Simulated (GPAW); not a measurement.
# Ballistic transport through a Cu chain with one O atom in line, cheap and dear, part 2 of 2

Aim: T(E), conductance and thermopower of a Cu chain with one O atom in line, and what cheaper settings cost in accuracy.

GPAW 26.7.0; GPAW LCAO, PAW setups; Landauer transmission from Green's functions with principal layers (ASE), zero bias.

So far, transmission at the Fermi level (one spin): step 2 (double-zeta polarised basis, PBE, GPAW) 0.444; step 3 (basis szp(dzp), PBE, GPAW) 0.358; step 4 (basis sz(dzp), PBE, GPAW) 0.280; step 5 (revPBE) 0.443.

### 7. The levels side by side (continued)

Table of transmission, zone mean, sum over the listed spins by energy, zero at the Fermi level:

```
energy (eV)    dzp     szp      sz  dzp-revPBE
      -2.00  0.918  0.0892  0.0719       0.934
      -1.85  0.365  0.0219   0.869       0.389
      -1.70  0.204  0.0325   0.545       0.221
      -1.55  0.815   0.323   0.361       0.829
      -1.50  0.735   0.326   0.335       0.742
      -1.35  0.550   0.313   0.482       0.551
      -1.20   1.43   0.919   0.600        1.42
      -1.05   1.67    1.22   0.670        1.67
      -0.95   1.72    1.17   0.734        1.74
      -0.90   1.70    1.15   0.758        1.72
      -0.70   1.48    1.19   0.840        1.49
      -0.55   1.34    1.21    1.11        1.34
      -0.40   1.24    1.19    1.03        1.24
      -0.25   1.30    1.37    1.03        1.29
      -0.10  0.525   0.426   0.312       0.524
       0.00  0.444   0.358   0.280       0.443
       0.10  0.382   0.306   0.257       0.382
       0.25  0.315   0.252   0.232       0.315
       0.40  0.268   0.215   0.214       0.269
       0.55  0.234   0.189   0.201       0.235
       0.70  0.209   0.170   0.191       0.210
       0.90  0.183   0.151   0.181       0.185
       1.05  0.169   0.141   0.176       0.170
       1.20  0.157   0.133   0.173       0.159
       1.35  0.148   0.127   0.172       0.149
       1.50  0.140   0.122   0.171       0.141
       1.70  0.132   0.117   0.173       0.133
       1.85  0.126   0.115   0.176       0.128
       2.00  0.122   0.113   0.181       0.123
```

### 8. K-points along the lead 2

The lead's own mesh along the current sets its density and potential; where the lead is aligned to the junction's end layer, a rigid shift drops out.

This step: GPAW LCAO, PAW setups; Landauer transmission from Green's functions with principal layers (ASE), zero bias (GPAW 26.7.0).

run.py reads:

```python
import json
import numpy as np
from ase import Atoms
from ase.transport.calculators import TransportCalculator
from gpaw import GPAW, FermiDirac
from gpaw.lcao.tools import get_lcao_hamiltonian
from scipy.linalg import eigh

# The junction with lead layers at both ends, along the third cell vector
device = Atoms(
    ['Cu', 'Cu', 'Cu', 'Cu', 'Cu', 'O', 'Cu', 'Cu', 'Cu', 'Cu', 'Cu'],
    positions=[
        [4.50000, 4.50000, 1.15000],
        [4.50000, 4.50000, 3.45000],
        [4.50000, 4.50000, 5.75000],
        [4.50000, 4.50000, 8.05000],
        [4.50000, 4.50000, 10.35000],
        [4.50000, 4.50000, 11.97140],
        [4.50000, 4.50000, 13.59280],
        [4.50000, 4.50000, 15.89280],
        [4.50000, 4.50000, 18.19280],
        [4.50000, 4.50000, 20.49280],
        [4.50000, 4.50000, 22.79280]],
    cell=[[9.0, 0.0, 0.0], [0.0, 9.0, 0.0], [0.0, 0.0, 23.9428]],
    pbc=True)

# One principal layer of the lead: the first 3 atoms of the device
lead = Atoms(
    ['Cu', 'Cu', 'Cu'],
    positions=[
        [4.50000, 4.50000, 1.15000],
        [4.50000, 4.50000, 3.45000],
        [4.50000, 4.50000, 5.75000]],
    cell=[[9.0, 0.0, 0.0], [0.0, 9.0, 0.0], [0.0, 0.0, 6.9]],
    pbc=True)

settings = dict(mode='lcao', basis='dzp', xc='PBE', h=0.18,
                occupations=FermiDirac(0.1), maxiter=250,
                mixer=dict(beta=0.1, nmaxold=8, weight=100.0),
                convergence=dict(density=0.0001))
energies = np.arange(-2, 2 + 1e-9, 0.05)
eta = 0.0001
n1, n2 = 1, 1
# k and -k transmit alike, so half of the mesh across the current serves
mesh = [(i, j) for i in range(n1) for j in range(n2) if (i, j) <= (-i % n1, -j % n2)]
weights = np.array([1 if (i, j) == (-i % n1, -j % n2) else 2 for i, j in mesh]) / (n1 * n2)

# [... helper functions left out ...]
fermi_lead = ground_state(lead, (1, 1, 2), 'lead.txt')
fermi_device = ground_state(device, (1, 1, 3), 'device.txt')
# [... loop over the mesh left out, but for ...]
        # Shift the lead onto the potential of the device's first layer
        shift = ((H[:, 0, 0] - H0[:, 0, 0]) / S0[0, 0]).real.mean()
# [...]
kT = 8.617333e-5 * 500
bias = [0.1, 0.2, 0.5, 1.0, 1.5, 2.0]
# [... integrals and printing left out ...]
```

Command:

```bash
$ OMP_NUM_THREADS=1 OPENBLAS_NUM_THREADS=1 python run.py
```

It took 42 s on 1 thread of Arm Neoverse V2, shared host; peak memory 1.1 GiB.

The run finished with changed settings (lead_nz = 2); it serves as a test.

The two runs compared:

```
                                           quantity  this run  sound run  difference
                                   conductance (G₀)   0.52026    0.46022      0.0600
largest coupling past the next principal layer (eV)  4.601e-5   4.594e-5      7.3e-8
   largest misfit of the first principal layer (eV)   0.40264   0.070902       0.332
                    shift that aligns the lead (eV)   0.51062  -0.028350       0.539
         transmission at the Fermi level (one spin)   0.44965    0.44374     0.00591
```

The shift that aligns the lead changes sign: 0.511 eV against -0.0284 eV.

### 9. Another change of settings

A last run, with other settings again.

run.py: that of step 8 with these lines changed.

```diff
@@ -36,4 +36,4 @@
 
-settings = dict(mode='lcao', basis='dzp', xc='PBE', h=0.18,
-                occupations=FermiDirac(0.1), maxiter=250,
+settings = dict(mode='lcao', basis='cc-pVDZ', xc='PBE', h=0.18,
+                occupations=FermiDirac(0.1), maxiter=60,
                 mixer=dict(beta=0.1, nmaxold=8, weight=100.0),
@@ -48,3 +48,3 @@
 # [... helper functions left out ...]
-fermi_lead = ground_state(lead, (1, 1, 2), 'lead.txt')
+fermi_lead = ground_state(lead, (1, 1, 16), 'lead.txt')
 fermi_device = ground_state(device, (1, 1, 3), 'device.txt')
```

It took 0.71 s on 1 thread; peak memory 0.1 GiB.

The input was rejected at the start.

The program's message: “FileNotFoundError: Could not find required basis set file "Cu.cc-pVDZ.basis".”

The change that led to it: basis = "cc-pVDZ".

### 10. What came out

```
conductance                                        : 0.460 G₀
transmission at the Fermi level, mean of the spins : 0.444
```

In words: In the dzp basis the junction conducts 0.460 G₀ at 500 K, with T = 0.444 a spin at the Fermi level; no smaller basis tried comes within 10 % of that conductance. At the Fermi level one eigenchannel carries the current (0.44). Measured against the first run (dzp), the nearest curve is that of dzp-revPBE (r.m.s. 0.010) and the farthest that of sz (0.42). Over the compared runs wall time goes from 39 s (sz) to 45 s (szp), on a shared host. The geometry was built from estimated bond lengths and not relaxed, so the numbers describe this model structure. An evenly spaced straight chain is an idealisation: free chains tend to dimerise, zigzag or, where a band edge lies near the Fermi level, turn magnetic. The currents use the zero-bias T(E) throughout, which holds only while the bias is small against the distance to the nearest feature. Within about eight thermal energies of the Fermi level ln T(E) bends sharply from one computed energy to the next, or the lead's channel count changes, so the thermal averages, above all the thermopower, rest on an interpolation that may be rough.

[Logs are printed without paths, hosts, clocks, repeated set-up lines and the standing remarks that a program may print on its own settings, such as how far it seeks lower states.]

[Hosts, paths, dates, database ids (printed as entryN), source tags and the programs' standing remarks are cut or masked in the printed files.]
